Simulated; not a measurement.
# 3-layer 1T-ZnBr2 (AA) in a perpendicular field, part 2 of 3

Wanted: the out-of-plane response of the 3-layer 1T-ZnBr2 (AA). A positive field points along +c.

Plane-wave DFT, PBE-D3(BJ), built-in PAW (set soft_1); PAW set soft_1.

So far. Step 2 (Relaxation): The lattice constant a goes from 3.315 to 3.744 Å.

**3. Atoms held, field 0**

A sawtooth potential applies the field, turning back in the middle of the vacuum. With the dipole correction the typed value is the field outside the slab. The induced dipole is small, so the SCF threshold is tight.

The cell differs from the one that the last finished run ended in (c 60.780 → 33.439 Å).

Contents of input.yaml:

```yaml
crystal:
  lattice:
    - [3.7441359121, 0.0, 0.0]
    - [-1.872067956, 3.2425168151, 0.0]
    - [0.0, 0.0, 33.438629162]
  atoms:
    - { symbol: Br, position: [0.6666666667, 0.3333333333, 0.2691497895] }
    - { symbol: Zn, position: [0.0, 0.0, 0.3137757869] }
    - { symbol: Br, position: [0.3333333333, 0.6666666667, 0.3582462772] }
    - { symbol: Br, position: [0.6666666667, 0.3333333333, 0.4555478524] }
    - { symbol: Zn, position: [0.0, 0.0, 0.5] }
    - { symbol: Br, position: [0.3333333333, 0.6666666667, 0.5444521476] }
    - { symbol: Br, position: [0.6666666667, 0.3333333333, 0.6417537228] }
    - { symbol: Zn, position: [0.0, 0.0, 0.6862242131] }
    - { symbol: Br, position: [0.3333333333, 0.6666666667, 0.7308502105] }
kpoints:
  mp_grid: { grid: [18, 18, 1] }
  band_path:
    path: [[0, 0, 0], [0.5, 0, 0], [0.33333333, 0.33333333, 0], [0, 0, 0]]
    npoints: 16
hamiltonian:
  xc: pbe
  dispersion: d3bj
  pseudopotentials: { kind: paw, paw: { folder: soft_1 } }
scf:
  occupations: { method: fermi_dirac, width: 0.02585 }
  convergence: { dr2_threshold: 1.0e-10 }
efield:
  axis: 3
  dipole_correction: true
  ramp_position: 0.97
  ramp_width: 0.06
  amplitude: 0
output:
  dos: { projected: true, e_range: [-6, 5] }
  write_potential: true
  write_density: true
  volumetric_format: npy
  elf: true
```

Launch:

```console
$ dft run input.yaml --threads 4 --pin off --max-ram 8192MiB --backend cpu --events-out ev --progress --plain --runs-dir out
```

Numbers of over 12 decimals in the logs are rounded to 6 here.

The log of the run:

```text
[...]
Crystal: 9 atoms, lattice volume = 405.959 Å³
Basis set: ecut = 420 eV, 7947 PW (Γ)
Bands: 48, of which v1, the nominal top of the filled ones, is band 39 counted from 1 (38 counted from 0)
Symmetry: 6 space group operations
k-points: 37 of 324 (time reversal used)
[...]
SCF iter   1: F=—  HF=-26666.904930 eV  |F-HF|=—  |Δ(HF+E_count)|=         —  Δρ=2.08e-2  dr2=3.78e0  ethr=3.10e-3  p=0.000 e·Å  D=1.49e-13 V/Å  ΔV_dip=-0.00 eV  dr2_dipole=3.60e-9  V_vac-E_F(+/−)=5.15/5.15 eV  ⟨swp⟩=12.0  Hψ=9726  notcnv=0
efield: sawtooth ramp at fractional position 0.9700 (set: `efield.ramp_position`, or a place that a band, a saddle search or an elastic batch's reference lends), width 0.0600; the density the first Hamiltonian is built on has a dipole p = 0.000 e·Å; the dipole correction subtracts the counter field D = 1.49e-13 V/Å, which shifts the + side's vacuum level by -0.00 eV against the − side's; the planar-averaged density in the ramp window peaks in size at 3.1e-6 e/Å³
[...]
SCF iter   2: F=—  HF=-26665.883865 eV  |F-HF|=—  |Δ(HF+E_count)|=    1.02e0  Δρ=1.30e-2  dr2=4.07e-1  ethr=3.10e-3  p=0.000 e·Å  D=8.93e-6 V/Å  ΔV_dip=-0.00 eV  dr2_dipole=9.45e-10  V_vac-E_F(+/−)=5.33/5.33 eV  ⟨swp⟩=3.0  Hψ=3628  notcnv=0  defer=99
[...]
SCF iter  12: F=-26665.790655 eV  HF=-26665.790655 eV  |F-HF|=6.91e-11  |Δ(HF+E_count)|=   1.01e-9  Δρ=1.10e-7  dr2=3.85e-11  ethr=1.00e-12  p=-0.000 e·Å  D=-1.08e-7 V/Å  ΔV_dip=0.00 eV  dr2_dipole=4.90e-13  V_vac-E_F(+/−)=5.27/5.27 eV  ⟨swp⟩=16.6  Hψ=7497  notcnv=0
SCF 1 converged in 12 iterations: F = -26665.790655 eV  dr2 = 3.85e-11
[...]
NSCF: frozen V_eff on 49 k-points
efield: sawtooth ramp at fractional position 0.9700 (kept from the solve that this one continues, or follows in the run), width 0.0600; the density the first Hamiltonian is built on has a dipole p = -0.000 e·Å; the dipole correction subtracts the counter field D = -1.08e-7 V/Å, which shifts the + side's vacuum level by +0.00 eV against the − side's; the planar-averaged density in the ramp window peaks in size at 3.1e-6 e/Å³
WARN: The output density's exchange-correlation potential varies sharply where the density is thin. Do not read a vacuum level from v_tot or v_xc, or from such a field of the output density. On a cell that repeats whose density bears no net charge and no dipole along the vacuum's axis use v_es (v_loc + v_h of the components); under efield.dipole_correction with no amplitude use v_es + v_field, which holds any externa [...]
SCF converged after 12 iterations
Free energy (F): -26665.790655 eV
[...]
Internal energy: -26665.790655 eV  (E = F + TS)
E sigma→0 (E₀):  -26665.790655 eV
Fermi energy:    0.668445 eV
Dipole field:    D = 0.000001 V/Å  (p = 0.000001 e·Å, saw-weighted, corrected)
Work function:   Φ+ = 5.2697 eV   Φ− = 5.2697 eV
Levels:          The Fermi level and band energies are counted from a zero that moves with the ramp; work functions are not
[...]
--- Band table (eV; the first three rows and the last of 37) ---
  k-point 0: bands = [... 35 lower, -1.0757, -1.0757, -1.0543, -1.0543, 2.2843, 2.6639, 3.1180, 4.5043, ... 5 higher]
  k-point 1: bands = [... 35 lower, -1.1472, -1.1118, -1.0639, -1.0397, 2.4407, 2.7838, 3.1968, 4.6635, ... 5 higher]
  k-point 2: bands = [... 35 lower, -1.3137, -1.1098, -1.0554, -1.0243, 2.8085, 3.0587, 3.3582, 5.0354, ... 5 higher]
  k-point 36: bands = [... 35 lower, -1.6793, -1.6793, -1.4544, -1.4544, 2.9826, 3.2171, 3.4530, 6.1988, ... 5 higher]
```

Run time: 25 s. Hardware: 4 threads of Intel Xeon Platinum 8488C (Sapphire Rapids), shared host; peak memory 1.4 GiB.

Numbers from this step:

* gap on the k-mesh: 3.309 eV
* dipole along the normal: 1.24e-6 e·Å
* gap along the path: 3.308 eV
* smallest direct gap along the path: 3.339 eV
* ionisation energy, upper face: 6.962 eV
* electron affinity, upper face: 3.654 eV
* gap, the smaller of path and mesh: 3.308 eV

Running mean over a fixed 2.5 Å (it still follows the layers) of the planar mean; the ramp of the sawtooth is left out. Table of electron's electrostatic potential energy less the Fermi level by z:

z (Å), electron's electrostatic potential energy less the Fermi level (eV) and a bar from the least value:
```
        4       5.27 ##############################
        5       5.27 ##############################
        6       5.25 ##############################
        7       4.71 #############################
        8       0.40 ##################
        9      -3.69 #######
       10      -6.35 
       11      -6.40 
       12      -3.65 #######
       13       0.20 #################
       14       1.06 ###################
       15      -2.72 ##########
       16      -6.48 
       17      -6.14 #
       18      -4.75 ####
       19      -0.73 ###############
       20       1.68 #####################
       21      -1.90 ############
       22      -6.11 #
       23      -5.93 #
       24      -5.70 ##
       25      -1.45 #############
       26       3.30 #########################
       27       5.17 ##############################
       28       5.27 ##############################
       29       5.27 ##############################
       30       5.27 ##############################
```

The density of states has structure finer than the step of the table below, so its rows give means over 0.25 eV, whole bins alone (the curve runs from -6 to 3.59 eV). Peaks (eV: height): -5.810: 28.3, -5.500: 22.9, -5.340: 17.6, -2.500: 15.6, -2.220: 29.6, -2.090: 23.4, -2.030: 31.5.

Table of density of states by energy, zero at the Fermi level of the run, which the smearing sets inside the gap; means over each step:

```
energy (eV)  density of states (states/eV a cell)
      -5.75                                  13.9
      -5.50                                  7.83
      -5.25                                  4.48
      -5.00                                  3.68
      -4.75                                  5.69
      -4.50                                  4.77
      -4.25                                  4.29
      -4.00                                  5.49
      -3.75                                  8.15
      -3.50                                  9.81
      -3.25                                  10.4
      -3.00                                  7.26
      -2.75                                  6.88
      -2.50                                  10.6
      -2.25                                  17.5
      -2.00                                  19.3
      -1.75                                  6.61
      -1.50                                     0
      -1.25                                     0
      -1.00                                     0
      -0.75                                     0
      -0.50                                     0
      -0.25                                     0
       0.00                                     0
       0.25                                     0
       0.50                                     0
       0.75                                     0
       1.00                                     0
       1.25                                     0
       1.50                               0.00109
       1.75                                  1.09
       2.00                                  3.34
       2.25                                  5.31
       2.50                                  7.61
       2.75                                  6.19
       3.00                                     0
```

Projected DOS per atom over height of the atomic layer and energy from the Fermi level. Layers: Br Zn Br Br Zn Br Br Zn Br from below.

Values in states/eV, 22 rows by 9 columns, each cell a mean:
```
0.00 0.00 0.00 0.00 0.00 0.00 0.00 0.00 0.00
0.07 0.21 0.08 0.10 0.29 0.10 0.08 0.21 0.07
0.47 1.46 0.47 0.43 1.35 0.43 0.47 1.46 0.47
0.22 0.75 0.21 0.22 0.77 0.22 0.21 0.75 0.22
0.03 0.12 0.03 0.04 0.14 0.04 0.03 0.12 0.03
0.00 0.00 0.00 0.00 0.00 0.00 0.00 0.00 0.00
0.00 0.00 0.00 0.00 0.00 0.00 0.00 0.00 0.00
0.00 0.00 0.00 0.00 0.00 0.00 0.00 0.00 0.00
0.00 0.00 0.00 0.00 0.00 0.00 0.00 0.00 0.00
0.00 0.00 0.00 0.00 0.00 0.00 0.00 0.00 0.00
0.00 0.00 0.00 0.00 0.00 0.00 0.00 0.00 0.00
0.00 0.00 0.00 0.00 0.00 0.00 0.00 0.00 0.00
1.83 0.14 1.90 2.16 0.16 2.16 1.90 0.14 1.83
2.57 0.18 2.58 2.17 0.15 2.17 2.58 0.18 2.57
1.35 0.06 1.06 1.18 0.08 1.18 1.06 0.06 1.35
1.48 0.05 1.38 1.50 0.06 1.50 1.38 0.05 1.48
1.48 0.07 1.53 1.45 0.07 1.45 1.53 0.07 1.48
0.78 0.06 0.84 0.87 0.06 0.87 0.84 0.06 0.78
0.75 0.07 0.81 0.75 0.07 0.75 0.81 0.07 0.75
0.67 0.04 0.69 0.72 0.06 0.72 0.69 0.04 0.67
0.62 0.49 0.65 0.64 0.44 0.64 0.65 0.49 0.62
0.84 1.09 0.91 0.92 1.13 0.92 0.91 1.09 0.84
```
Columns: height of the atomic layer (Å) from 9 to 24.4 (not evenly spaced); rows upwards: energy from the Fermi level (eV) from -5.96 to 3.58.

Electronic bands along the path, in eV, zero at the Fermi level of the run, which the smearing sets inside the gap:

```
  point  band 36  band 37  band 38  band 39  band 40  band 41  band 42  band 43
      Γ    -1.74    -1.74    -1.72    -1.72     1.62     2.00     2.45     3.84
halfway    -1.99    -1.87    -1.80    -1.74     2.45     2.61     2.77     4.47
      M    -2.18    -2.03    -1.94    -1.87     1.70     1.76     1.87     4.54
halfway    -2.28    -2.27    -2.12    -2.05     2.23     2.27     2.32     5.17
      K    -2.35    -2.35    -2.12    -2.12     2.31     2.55     2.78     5.53
halfway    -2.30    -2.18    -1.98    -1.88     2.73     2.77     2.80     5.24
      Γ    -1.74    -1.74    -1.72    -1.72     1.62     2.00     2.45     3.84
```

ELF in the ca plane at fractional y = 0.000, with atoms of Zn within 0.2 Å of it. It is the smooth field of the valence electrons, not physical close to the nuclei.

Ten even steps from '0' (0.00) to '9' (0.80), each cell a mean:
```
00000000000000000000111000111000000001110001
00000000000000000012221111122210000122211111
00000000000000001356653111256652001466531112
00000000000000013689985212589984003799852125
00000000000000024799997312699995004899973126
00000000000000014789996212689984004899962126
00000000000000012468874211478863002678742114
00000000000000000134432111134421001244321111
00000000000000000001111000111100000011110001
00000000000000000000111000111000000001110001
```
Columns run along c (16.0 Å, from fractional 0.05 to 0.53 of the cell), rows up along a (3.7 Å). Atoms in or near the plane, at fractional coordinates: Zn at (0.31, 0.00), Zn at (0.50, 0.00).

Electrostatic potential energy in the ca plane at fractional y = 0.000, with atoms of Zn within 0.2 Å of it. With pseudopotentials it is smooth inside the atoms' cores, unlike the true potential.

Ten even steps from '0' (-47 eV) to '9' (6 eV), each cell a mean:
```
99999999999999999999984000489999999999840003
99999999999999999999997423789999999999974237
99999999999999999999998878899999999999988788
99999999999999999999889999998999999998899999
99999999999999999998889999988899999988899999
99999999999999999998889999988899999988899999
99999999999999999999999888999999999999998889
99999999999999999999998656899999999999986568
99999999999999999999986101589999999999851015
99999999999999999999983000389999999999830002
```
Columns run along c (16.0 Å, from fractional 0.05 to 0.53 of the cell; values clipped at the 3rd and 97th percentile), rows up along a (3.7 Å). Atoms in or near the plane, at fractional coordinates: Zn at (0.31, 0.00), Zn at (0.50, 0.00).

Valence density in the ca plane at fractional y = 0.000, with atoms of Zn within 0.2 Å of it. It is the smooth field of the valence electrons, not physical close to the nuclei.

Ten steps, logarithmic in the rise over the least value, from '0' (0 e/Å³) to '9' (35 e/Å³), each cell a mean:
```
00000000000000000000002686210000000000026862
00000000000000000000001232100000000000012331
00000000000000000000001111110000000000111111
00000000000000000001111000011100000011110000
00000000000000000001111000111110000011110001
00000000000000000001111000111100000011110001
00000000000000000000110000011000000001100000
00000000000000000000001121100000000000011211
00000000000000000000001464200000000000014642
00000000000000000000002797310000000000027983
```
Columns run along c (16.0 Å, from fractional 0.05 to 0.53 of the cell), rows up along a (3.7 Å). Atoms in or near the plane, at fractional coordinates: Zn at (0.31, 0.00), Zn at (0.50, 0.00).

The gap is 3.31 eV, with the valence edge 6.96 eV and the conduction edge 3.65 eV under the upper vacuum level.

**4. Atoms held, field 0.1 V/Å**

input.yaml, as its differences from that of step 3:

```diff
@@ -30,7 +30,6 @@
   dipole_correction: true
-  ramp_position: 0.97
-  ramp_width: 0.06
-  amplitude: 0
+  ramp_position: 0.9671
+  ramp_width: 0.0658
+  amplitude: 0.1
 output:
-  dos: { projected: true, e_range: [-6, 5] }
   write_potential: true
@@ -38,2 +37 @@
   volumetric_format: npy
-  elf: true
```

The log of the run:

```text
[...]
Crystal: 9 atoms, lattice volume = 405.959 Å³
Basis set: ecut = 420 eV, 7947 PW (Γ)
Bands: 48, of which v1, the nominal top of the filled ones, is band 39 counted from 1 (38 counted from 0)
Symmetry: 6 space group operations
k-points: 37 of 324 (time reversal used)
[...]
k-point 0: bands = [... 35 lower, -1.0913, -1.0913, -0.9055, -0.9055, 2.2438, 2.6751, 3.1448, 4.3498, ... 5 higher]
  k-point 1: bands = [... 35 lower, -1.1892, -1.0815, -1.0026, -0.8938, 2.3964, 2.7962, 3.2263, 4.5054, ... 5 higher]
  k-point 2: bands = [... 35 lower, -1.2420, -1.2285, -1.0736, -0.8846, 2.7513, 3.0738, 3.3982, 4.8700, ... 5 higher]
  k-point 36: bands = [... 35 lower, -1.6943, -1.6764, -1.4138, -1.3853, 2.9307, 3.2146, 3.5063, 6.1491, ... 5 higher]
[key lines of the parts left out:]
SCF converged after 12 iterations
Free energy (F): -26665.795268 eV
Fermi energy:    0.699847 eV
Dipole field:    D = 0.041134 V/Å  (p = 0.092282 e·Å, saw-weighted, corrected)
```

The job ended after 25 s (4 threads; peak memory 1.2 GiB).

The dipole is 0.0923 e·Å, and the gap 3.128 eV.

**5. Single point, field -0.1 V/Å**

input.yaml, as its differences from that of step 4:

```diff
@@ -32,3 +32,3 @@
   ramp_width: 0.0658
-  amplitude: 0.1
+  amplitude: -0.1
 output:
```

The log of the run:

```text
[...]
Crystal: 9 atoms, lattice volume = 405.959 Å³
Basis set: ecut = 420 eV, 7947 PW (Γ)
Bands: 48, of which v1, the nominal top of the filled ones, is band 39 counted from 1 (38 counted from 0)
Symmetry: 6 space group operations
k-points: 37 of 324 (time reversal used)
[...]
k-point 0: bands = [... 35 lower, -1.0913, -1.0913, -0.9055, -0.9055, 2.2438, 2.6751, 3.1448, 4.3498, ... 5 higher]
  k-point 1: bands = [... 35 lower, -1.1892, -1.0815, -1.0026, -0.8938, 2.3964, 2.7962, 3.2263, 4.5054, ... 5 higher]
  k-point 2: bands = [... 35 lower, -1.2420, -1.2285, -1.0736, -0.8846, 2.7513, 3.0738, 3.3982, 4.8700, ... 5 higher]
  k-point 36: bands = [... 35 lower, -1.6943, -1.6764, -1.4138, -1.3853, 2.9307, 3.2146, 3.5063, 6.1491, ... 5 higher]
[key lines of the parts left out:]
SCF converged after 12 iterations
Free energy (F): -26665.795268 eV
Fermi energy:    0.699847 eV
Dipole field:    D = -0.041133 V/Å  (p = -0.092281 e·Å, saw-weighted, corrected)
```

Wall time 25 s (4 threads); peak memory 1.2 GiB; 97 s of CPU time.

The dipole is -0.0923 e·Å, and the gap 3.128 eV.

**6. Single point, field 0.2 V/Å**

input.yaml, as its differences from that of step 5:

```diff
@@ -32,3 +32,3 @@
   ramp_width: 0.0658
-  amplitude: -0.1
+  amplitude: 0.2
 output:
```

The log of the run:

```text
[...]
Crystal: 9 atoms, lattice volume = 405.959 Å³
Basis set: ecut = 420 eV, 7947 PW (Γ)
Bands: 48, of which v1, the nominal top of the filled ones, is band 39 counted from 1 (38 counted from 0)
Symmetry: 6 space group operations
k-points: 37 of 324 (time reversal used)
[...]
k-point 0: bands = [... 35 lower, -1.0251, -1.0251, -0.7354, -0.7354, 2.1427, 2.6943, 3.2191, 4.1788, ... 5 higher]
  k-point 1: bands = [... 35 lower, -1.1219, -1.0595, -0.8345, -0.7252, 2.2889, 2.8157, 3.3068, 4.3292, ... 5 higher]
  k-point 2: bands = [... 35 lower, -1.2475, -1.0972, -1.0700, -0.7183, 2.6258, 3.0906, 3.5000, 4.6461, ... 5 higher]
  k-point 36: bands = [... 35 lower, -1.7100, -1.6731, -1.3045, -1.2535, 2.8121, 3.2114, 3.6250, 6.0490, ... 5 higher]
[key lines of the parts left out:]
SCF converged after 13 iterations
Free energy (F): -26665.809112 eV
Fermi energy:    0.708334 eV
Dipole field:    D = 0.082280 V/Å  (p = 0.184592 e·Å, saw-weighted, corrected)
```

The job ended after 25 s (4 threads; peak memory 1.2 GiB).

The dipole is 0.185 e·Å, and the gap 2.816 eV.

(Part 2 of 3 ends here.)

[Logs are printed without paths, hosts, clocks, repeated set-up lines and the standing remarks that a program may print on its own settings, such as how far it seeks lower states.]

[Hosts, paths, dates, database ids (printed as entryN), source tags and the programs' standing remarks are cut or masked in the printed files.]

[Maps of the electrostatic potential energy from the program leave out the sawtooth potential of an applied field or a dipole correction, so their vacuum need not be flat; planar profiles and work functions include it.]

[The density of states shown here was stored with 400 of the rows of the run's finer table, so its peaks can read low, often by over a quarter, or be missed, and its means over a window can be off by a tenth or more.]
